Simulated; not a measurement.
# 2H-WSeTe monolayer in a perpendicular field, part 2 of 2

Aim: how the 2H-WSeTe monolayer screens a field along its normal, and what the field does to its bands. A positive field points along +c.

Plane-wave DFT, PBE-D3(BJ), built-in PAW.

So far. Step 2 (Relaxation): The lattice constant a goes from 3.435 to 3.396 Å.

## Step 3: Single point, field 0

A sawtooth potential applies the field, turning back in the middle of the vacuum. With the dipole correction the typed value is the field outside the slab. The induced dipole is small, so the SCF threshold is tight.

The cell differs from the one that the last finished run ended in (c 38.758 → 21.513 Å).

input.yaml

```yaml
crystal:
  lattice:
    - [3.3956332479, 0.0, 0.0]
    - [-1.697816624, 2.9407046547, 0.0]
    - [0.0, 0.0, 21.513048135]
  atoms:
    - { symbol: Te, position: [0.3333333333, 0.6666666667, 0.4183507583] }
    - { symbol: W, position: [0.0, 0.0, 0.505797303] }
    - { symbol: Se, position: [0.3333333333, 0.6666666667, 0.5816492417] }
kpoints:
  mp_grid: { grid: [18, 18, 1] }
  band_path:
    path: [[0, 0, 0], [0.5, 0, 0], [0.33333333, 0.33333333, 0], [0, 0, 0]]
    npoints: 16
hamiltonian:
  xc: pbe
  dispersion: d3bj
scf:
  occupations: { method: fermi_dirac, width: 0.02585 }
  convergence: { dr2_threshold: 1.0e-10 }
efield:
  axis: 3
  dipole_correction: true
  ramp_position: 0.97
  ramp_width: 0.06
  amplitude: 0
output:
  dos: { projected: true, e_range: [-6, 5] }
  write_potential: true
  write_density: true
  volumetric_format: npy
  elf: true
```

Launch:

```console
> dft run input.yaml --threads 2 --pin off --max-ram 3072MiB --backend cpu --events-out ev --progress --plain --runs-dir out
```

Numbers of over 12 decimals in the logs are rounded to 6 here.

Output:

```text
[...]
Crystal: 3 atoms, lattice volume = 214.820 Å³
Basis set: ecut = 420 eV, 4199 PW (Γ)
Bands: 28, of which v1, the nominal top of the filled ones, is band 23 counted from 1 (22 counted from 0)
Symmetry: 6 space group operations
[...]
k-points: 37 of 324 (time reversal used)
[...]
SCF iter   1: F=—  HF=-22835.784301 eV  |F-HF|=—  |Δ(HF+E_count)|=         —  Δρ=2.80e-3  dr2=3.99e-2  ethr=1.77e-3  p=-0.011 e·Å  D=-9.22e-3 V/Å  ΔV_dip=0.20 eV  dr2_dipole=1.41e-2  V_vac-E_F(+/−)=4.37/4.17 eV  ⟨swp⟩=10.2  Hψ=5515  notcnv=0
efield: sawtooth ramp at fractional position 0.9700 (set: `efield.ramp_position`, or a place that a band, a saddle search or an elastic batch's reference lends), width 0.0600; the density the first Hamiltonian is built on has a dipole p = -0.011 e·Å; the dipole correction subtracts the counter field D = -9.22e-3 V/Å, which shifts the + side's vacuum level by +0.20 eV against the − side's; the planar-averaged density in the ramp window peaks in size at 3.0e-5 e/Å³
[...]
SCF iter   2: F=—  HF=-22835.878148 eV  |F-HF|=—  |Δ(HF+E_count)|=   9.38e-2  Δρ=5.26e-3  dr2=8.97e-1  ethr=8.67e-5  p=-0.103 e·Å  D=-8.64e-2 V/Å  ΔV_dip=1.86 eV  dr2_dipole=2.68e-1  V_vac-E_F(+/−)=5.15/3.29 eV  ⟨swp⟩=5.0  Hψ=2774  notcnv=0  defer=37
[...]
SCF iter  11: F=-22835.786073 eV  HF=-22835.786073 eV  |F-HF|=3.64e-11  |Δ(HF+E_count)|=   2.46e-9  Δρ=1.38e-7  dr2=7.61e-11  ethr=1.00e-12  p=-0.038 e·Å  D=-3.24e-2 V/Å  ΔV_dip=0.70 eV  dr2_dipole=1.56e-11  V_vac-E_F(+/−)=4.54/3.85 eV  ⟨swp⟩=9.2  Hψ=4236  notcnv=0
SCF 1 converged in 11 iterations: F = -22835.786073 eV  dr2 = 7.61e-11
[...]
NSCF: frozen V_eff on 49 k-points
efield: sawtooth ramp at fractional position 0.9700 (kept from the solve that this one continues, or follows in the run), width 0.0600; the density the first Hamiltonian is built on has a dipole p = -0.038 e·Å; the dipole correction subtracts the counter field D = -3.24e-2 V/Å, which shifts the + side's vacuum level by +0.70 eV against the − side's; the planar-averaged density in the ramp window peaks in size at 7.6e-6 e/Å³
WARN: The output density's exchange-correlation potential varies sharply where the density is thin. Do not read a vacuum level from v_tot or v_xc, or from such a field of the output density. On a cell that repeats whose density bears no net charge and no dipole along the vacuum's axis use v_es (v_loc + v_h of the components); under efield.dipole_correction with no amplitude use v_es + v_field, which holds any externa [...]
SCF converged after 11 iterations
Free energy (F): -22835.786073 eV
[...]
Internal energy: -22835.786073 eV  (E = F + TS)
E sigma→0 (E₀):  -22835.786073 eV
Fermi energy:    1.369578 eV
Dipole field:    D = -0.032384 V/Å  (p = -0.038445 e·Å, saw-weighted, corrected)
Work function:   Φ+ = 4.5420 eV   Φ− = 3.8453 eV
Levels:          The Fermi level and band energies are counted from a zero that moves with the ramp; work functions are not
[...]
--- Band table (eV; the first three rows and the last of 37) ---
  k-point 0: bands = [... 19 lower, -1.4762, -0.1146, -0.1146, 0.3746, 3.5871, 3.5871, 4.4018, 4.4018, ... 1 higher]
  k-point 1: bands = [... 19 lower, -1.4484, -0.1847, -0.1743, 0.3847, 3.4392, 3.6150, 4.0704, 4.3531, ... 1 higher]
  k-point 2: bands = [... 19 lower, -1.3806, -0.3609, -0.3174, 0.3620, 3.1577, 3.5196, 3.6146, 4.2981, ... 1 higher]
  k-point 36: bands = [... 19 lower, -2.7507, -2.6201, -1.4253, 0.6625, 2.1478, 3.0526, 3.9493, 5.3966, ... 1 higher]
```

Elapsed: 18 s, on 2 threads of Arm Neoverse V2, shared host; peak memory 0.57 GiB.

The column dr2 measures how far the density is from self-consistency, as an energy; F and HF (Harris–Foulkes) agree once it is small.

This step gave:

- gap on the k-mesh: 1.464 eV
- dipole along the normal: -0.03845 e·Å
- gap along the path: 1.437 eV
- smallest direct gap along the path: 1.485 eV
- step between the vacuum levels: 0.6967 eV
- ionisation energy, upper face: 5.249 eV
- electron affinity, upper face: 3.812 eV
- ionisation energy, lower face: 4.552 eV
- gap, the smaller of path and mesh: 1.437 eV

Running mean over a fixed 2.5 Å (it still follows the layers) of the planar mean; the ramp of the sawtooth is left out. The electron's electrostatic potential energy less the Fermi level by z:

| z (Å) | electron's electrostatic potential energy less the Fermi level (eV) |
| --- | --- |
| 3.0 | 3.85 |
| 3.5 | 3.85 |
| 4.0 | 3.85 |
| 4.5 | 3.84 |
| 5.0 | 3.84 |
| 5.5 | 3.83 |
| 6.0 | 3.77 |
| 6.5 | 3.53 |
| 7.0 | 2.57 |
| 7.5 | 1.03 |
| 8.0 | -0.00457 |
| 8.5 | -1.69 |
| 9.0 | -3.48 |
| 9.5 | -5.82 |
| 10.0 | -7.91 |
| 10.5 | -9.39 |
| 11.0 | -9.61 |
| 11.5 | -9.37 |
| 12.0 | -7.62 |
| 12.5 | -4.36 |
| 13.0 | -1.73 |
| 13.5 | 0.301 |
| 14.0 | 2.16 |
| 14.5 | 3.73 |
| 15.0 | 4.36 |
| 15.5 | 4.50 |
| 16.0 | 4.53 |
| 16.5 | 4.54 |
| 17.0 | 4.54 |
| 17.5 | 4.54 |
| 18.0 | 4.54 |
| 18.5 | 4.54 |

The density of states has structure finer than the step of the table below, so its rows give means over 0.25 eV, whole bins alone (the curve runs from -6 to 2.71 eV). Peaks (eV: height): -5.640: 6.13, -4.950: 5.72, -4.460: 11.4, -2.720: 6.72, -1.200: 8.72, 1.580: 7.59, 1.750: 7.20.

Density of states against energy, zero at the Fermi level of the run, which the smearing sets inside the gap; means over each step:

energy (eV), density of states (states/eV a cell) and a bar:
```
    -5.75        2.3 #############
    -5.50        3.1 #################
    -5.25        0.9 #####
    -5.00        1.8 ##########
    -4.75        1.9 ###########
    -4.50        4.6 #########################
    -4.25        0.8 ####
    -4.00        2.4 #############
    -3.75        2.8 ###############
    -3.50        2.9 ################
    -3.25        2.2 ############
    -3.00        1.7 ##########
    -2.75        4.2 #######################
    -2.50        3.1 #################
    -2.25        2.7 ###############
    -2.00        2.4 #############
    -1.75        2.5 ##############
    -1.50        1.0 #####
    -1.25        4.1 #######################
    -1.00        2.8 ###############
    -0.75        0.4 ##
    -0.50        0.0 
    -0.25        0.0 
     0.00        0.0 
     0.25        0.0 
     0.50        0.0 
     0.75        0.8 #####
     1.00        3.4 ###################
     1.25        2.1 ############
     1.50        3.5 ###################
     1.75        5.5 ##############################
     2.00        2.9 ################
     2.25        3.1 #################
     2.50        1.6 #########
```

Projected DOS per atom over height of the atomic layer and energy from the Fermi level. Layers: Te W Se from below.

Ten even steps from '0' (0.00 states/eV) to '9' (3.42 states/eV), each cell a mean:
```
031
142
292
140
150
000
000
000
000
162
020
231
212
433
121
132
223
111
234
111
112
222
```
Columns: height of the atomic layer (Å) from 9 to 12.5 (not evenly spaced); rows upwards: energy from the Fermi level (eV) from -5.96 to 2.68.

Electronic bands along the path, in eV, zero at the Fermi level of the run, which the smearing sets inside the gap:

| point | band 20 | band 21 | band 22 | band 23 | band 24 | band 25 | band 26 | band 27 |
| --- | --- | --- | --- | --- | --- | --- | --- | --- |
| Γ | -2.85 | -1.48 | -1.48 | -0.99 | 2.22 | 2.22 | 3.03 | 3.03 |
| halfway | -2.84 | -2.36 | -1.74 | -1.50 | 1.02 | 1.74 | 2.04 | 3.25 |
| M | -3.41 | -2.72 | -1.62 | -1.21 | 1.51 | 1.62 | 2.58 | 3.43 |
| halfway | -3.79 | -3.22 | -2.69 | -0.96 | 1.25 | 1.95 | 2.36 | 3.11 |
| K | -4.12 | -3.99 | -2.79 | -0.71 | 0.78 | 1.68 | 2.58 | 4.03 |
| halfway | -3.63 | -2.46 | -2.02 | -1.19 | 0.77 | 1.58 | 1.83 | 3.29 |
| Γ | -2.85 | -1.48 | -1.48 | -0.99 | 2.22 | 2.22 | 3.03 | 3.03 |

Valence density in the ca plane at fractional y = 0.667, with atoms of Te and Se within 0.2 Å of it. It is the smooth field of the valence electrons, not physical close to the nuclei.

Ten steps, logarithmic in the rise over the least value, from '0' (0 e/Å³) to '9' (30 e/Å³), each cell a mean:
```
00000000000000000001111122111100000000000000
00000000000000000000111122111000000000000000
00000000000000000011111111111110000000000000
00000000000000000123321111122321000000000000
00000000000000001246642111135752100000000000
00000000000000001368852111248983100000000000
00000000000000001257752111137973100000000000
00000000000000001235432111123432100000000000
00000000000000000112211111112211000000000000
```
Columns run along c (16.0 Å, from fractional 0.09 to 0.83 of the cell), rows up along a (3.4 Å). Atoms in or near the plane, at fractional coordinates: Te at (0.42, 0.33), Se at (0.58, 0.33).

Electrostatic potential energy in the ca plane at fractional y = 0.667, with atoms of Te and Se within 0.2 Å of it. With pseudopotentials it is smooth inside the atoms' cores, unlike the true potential.

Values in eV, 5 rows by 16 columns, each cell a mean:
```
  5   5   5   5   4   1  -2 -12   0   4   5   6   6   6   6   6
  5   5   5   5   1  -7  -3  -6  -3  -1   5   6   6   6   6   6
  5   5   5   5  -7  -2  -9   0 -13 -13   3   6   6   6   6   6
  5   5   5   5  -7   5  -8   1 -13 -12   3   6   6   6   6   6
  5   5   5   5  -2 -12  -5  -3  -7  -7   4   6   6   6   6   6
```
Columns run along c (16.0 Å, from fractional 0.17 to 0.92 of the cell; values clipped at the 3rd and 97th percentile), rows up along a (3.4 Å). Atoms in or near the plane, at fractional coordinates: Te at (0.42, 0.33), Se at (0.58, 0.33).

ELF in the ca plane at fractional y = 0.667, with atoms of Te and Se within 0.2 Å of it. It is the smooth field of the valence electrons, not physical close to the nuclei.

Ten even steps from '0' (0.00) to '9' (0.89), each cell a mean:
```
00000000000000001234442223223332100000000000
00000000000000000123332133122211000000000000
00000000000000124555554222246655320000000000
00000000000002478765456422478888863100000000
00000000000014789741135422576689986310000000
00000000000025899620024422574269997420000000
00000000000025799630024422675369997410000000
00000000000013688753346422578789975200000000
00000000000001246765565322367777642000000000
```
Columns run along c (16.0 Å, from fractional 0.09 to 0.83 of the cell), rows up along a (3.4 Å). Atoms in or near the plane, at fractional coordinates: Te at (0.42, 0.33), Se at (0.58, 0.33).

The gap is 1.44 eV, with the valence edge 5.25 eV and the conduction edge 3.81 eV under the upper vacuum level. Spin-orbit coupling, left out in this run, matters for the bands of elements this heavy.

## Step 4: Atoms held, field 0.1 V/Å

Changes to input.yaml since step 3:

```diff
@@ -25,5 +25,4 @@
   ramp_width: 0.06
-  amplitude: 0
+  amplitude: 0.1
 output:
-  dos: { projected: true, e_range: [-6, 5] }
   write_potential: true
@@ -31,2 +30 @@
   volumetric_format: npy
-  elf: true
```

Output:

```text
[...]
Crystal: 3 atoms, lattice volume = 214.820 Å³
Basis set: ecut = 420 eV, 4199 PW (Γ)
Bands: 28, of which v1, the nominal top of the filled ones, is band 23 counted from 1 (22 counted from 0)
Symmetry: 6 space group operations
[...]
k-points: 37 of 324 (time reversal used)
[...]
k-point 0: bands = [... 19 lower, -1.4832, -0.1246, -0.1246, 0.3748, 3.5832, 3.5832, 4.3043, 4.3860, ... 1 higher]
  k-point 1: bands = [... 19 lower, -1.4552, -0.1961, -0.1845, 0.3851, 3.4367, 3.6112, 4.0372, 4.3372, ... 1 higher]
  k-point 2: bands = [... 19 lower, -1.3869, -0.3754, -0.3282, 0.3621, 3.1559, 3.4998, 3.6100, 4.2831, ... 1 higher]
  k-point 36: bands = [... 19 lower, -2.7580, -2.6274, -1.4361, 0.6517, 2.1384, 3.0422, 3.9392, 5.3752, ... 1 higher]
[key lines of the parts left out:]
SCF converged after 14 iterations
Free energy (F): -22835.783876 eV
Fermi energy:    1.357508 eV
Dipole field:    D = -0.004635 V/Å  (p = -0.005502 e·Å, saw-weighted, corrected)
```

It took 20 s on 2 threads; peak memory 0.56 GiB; 40 s of CPU time.

The dipole is -0.00550 e·Å, 0.0329 e·Å from its value without field, and the gap 1.435 eV.

## Step 5: Atoms held, field -0.1 V/Å

Changes to input.yaml since step 4:

```diff
@@ -25,3 +25,3 @@
   ramp_width: 0.06
-  amplitude: 0.1
+  amplitude: -0.1
 output:
```

Output:

```text
[...]
Crystal: 3 atoms, lattice volume = 214.820 Å³
Basis set: ecut = 420 eV, 4199 PW (Γ)
Bands: 28, of which v1, the nominal top of the filled ones, is band 23 counted from 1 (22 counted from 0)
Symmetry: 6 space group operations
[...]
k-points: 37 of 324 (time reversal used)
[...]
k-point 0: bands = [... 19 lower, -1.4703, -0.1056, -0.1056, 0.3734, 3.5900, 3.5900, 4.4165, 4.4165, ... 1 higher]
  k-point 1: bands = [... 19 lower, -1.4426, -0.1744, -0.1652, 0.3833, 3.4401, 3.6177, 4.0936, 4.3679, ... 1 higher]
  k-point 2: bands = [... 19 lower, -1.3753, -0.3476, -0.3077, 0.3609, 3.1574, 3.5372, 3.6182, 4.3120, ... 1 higher]
  k-point 36: bands = [... 19 lower, -2.7448, -2.6138, -1.4154, 0.6723, 2.1562, 3.0619, 3.9583, 5.4164, ... 1 higher]
[key lines of the parts left out:]
SCF converged after 14 iterations
Free energy (F): -22835.791563 eV
Fermi energy:    1.380421 eV
Dipole field:    D = -0.060107 V/Å  (p = -0.071357 e·Å, saw-weighted, corrected)
```

Elapsed: 21 s, on 2 threads; peak memory 0.56 GiB; 41 s of CPU time.

The dipole is -0.0714 e·Å, -0.0329 e·Å from its value without field, and the gap 1.439 eV.

## Step 6: Response, atoms held

This step: plane-wave DFT, PBE-D3(BJ), built-in PAW; response to a field along the normal, atoms held.

The dipoles give the slope, and the difference of two potentials shows where the field is screened.

This step gave:

```
equivalent conductor thickness p/(ε₀AE) : 5.967 Å
distance between the outer atoms        : 3.513 Å
```

The dipole of the cell by applied field:

| applied field (V/Å) | dipole of the cell (e·Å) |
| --- | --- |
| -0.1000 | -0.0714 |
| 0.0000 | -0.0384 |
| 0.1000 | -0.00550 |

Local field over the applied field, running mean. From the potentials at -0.1 and 0.1 V/Å; running mean over 2.5 Å. Table of local field over applied field by z:

z (Å), local field over applied field and a bar:
```
      4.5      0.997 ##############################
      5.0      0.991 ##############################
      5.5      0.974 #############################
      6.0      0.935 ############################
      6.5      0.850 #########################
      7.0      0.710 #####################
      7.5      0.541 ################
      8.0      0.367 ##########
      8.5      0.208 #####
      9.0      0.096 ##
      9.5      0.051 #
     10.0      0.039 
     10.5      0.034 
     11.0      0.037 
     11.5      0.050 #
     12.0      0.075 #
     12.5      0.146 ###
     13.0      0.279 ########
     13.5      0.449 #############
     14.0      0.623 ##################
     14.5      0.783 #######################
     15.0      0.898 ###########################
     15.5      0.959 #############################
     16.0      0.984 ##############################
     16.5      0.994 ##############################
     17.0      0.998 ##############################
```

Electrons, planar mean, per unit field. Induced electron density against z:

| z (Å) | induced electron density (e/Å³ per V/Å) |
| --- | --- |
| 4.5 | 1.5e-5 |
| 5.0 | 4.3e-5 |
| 5.5 | 1.2e-4 |
| 6.0 | 3.2e-4 |
| 6.5 | 8.1e-4 |
| 7.0 | 0.00183 |
| 7.5 | 0.00320 |
| 8.0 | 0.00293 |
| 8.5 | 7.9e-4 |
| 9.0 | 7.0e-4 |
| 9.5 | 3.7e-4 |
| 10.0 | -6.3e-4 |
| 10.5 | -3.4e-4 |
| 11.0 | 3.2e-4 |
| 11.5 | 4.5e-4 |
| 12.0 | -4.3e-4 |
| 12.5 | -7.8e-4 |
| 13.0 | -0.00155 |
| 13.5 | -0.00346 |
| 14.0 | -0.00264 |
| 14.5 | -0.00126 |
| 15.0 | -5.2e-4 |
| 15.5 | -2.0e-4 |
| 16.0 | -7.1e-5 |
| 16.5 | -2.5e-5 |
| 17.0 | -8.5e-6 |

The smaller of the gaps on the path and on the k-mesh, counted as 0 under 0.03 eV. Gap against applied field:

| applied field (V/Å) | gap (eV) |
| --- | --- |
| -0.1000 | 1.44 |
| 0.0000 | 1.44 |
| 0.1000 | 1.43 |

By hand: between -0.1 and 0.1 V/Å the dipole changes by 0.06586 e·Å, a slope of 0.3293 e·Å²/V. A perfect conductor of thickness t has p = ε₀AEt, so t = 180.95 × 0.3293 / 9.986 = 5.97 Å (e/ε₀ = 180.95 V·Å, A in Å²).

The induced dipole is that of a conductor 5.97 Å thick.

## Step 7: Summary of results

```
gap without field                          : 1.44 eV
ionisation energy, upper face              : 5.25 eV
electron affinity, upper face              : 3.81 eV
step between the vacuum levels             : 0.697 eV
equivalent conductor thickness, atoms held : 5.97 Å
```

What this shows: The induced dipole equals that of a perfect conductor 5.97 Å thick, while the outer atoms lie 3.51 Å apart; an out-of-plane ε follows only once a thickness t is chosen, by 1 − 1/ε = 5.97 Å / t. The two faces differ: the vacuum level above lies 0.70 eV higher than the one below. The gap stays within 0.01 eV of 1.44 eV over the fields run, up to 0.1 V/Å in size. Semilocal functionals give gaps that are too small, and excitons are not included. Spin-orbit coupling is left out, which matters for the bands of elements this heavy.

[Logs are printed without paths, hosts, clocks, repeated set-up lines and the standing remarks that a program may print on its own settings, such as how far it seeks lower states.]

[Hosts, paths, dates, database ids (printed as entryN), source tags and the programs' standing remarks are cut or masked in the printed files.]

[Maps of the electrostatic potential energy from the program leave out the sawtooth potential of an applied field or a dipole correction, so their vacuum need not be flat; planar profiles and work functions include it.]

[The density of states shown here was stored with 400 of the rows of the run's finer table, so its peaks can read low, often by over a quarter, or be missed, and its means over a window can be off by a tenth or more.]
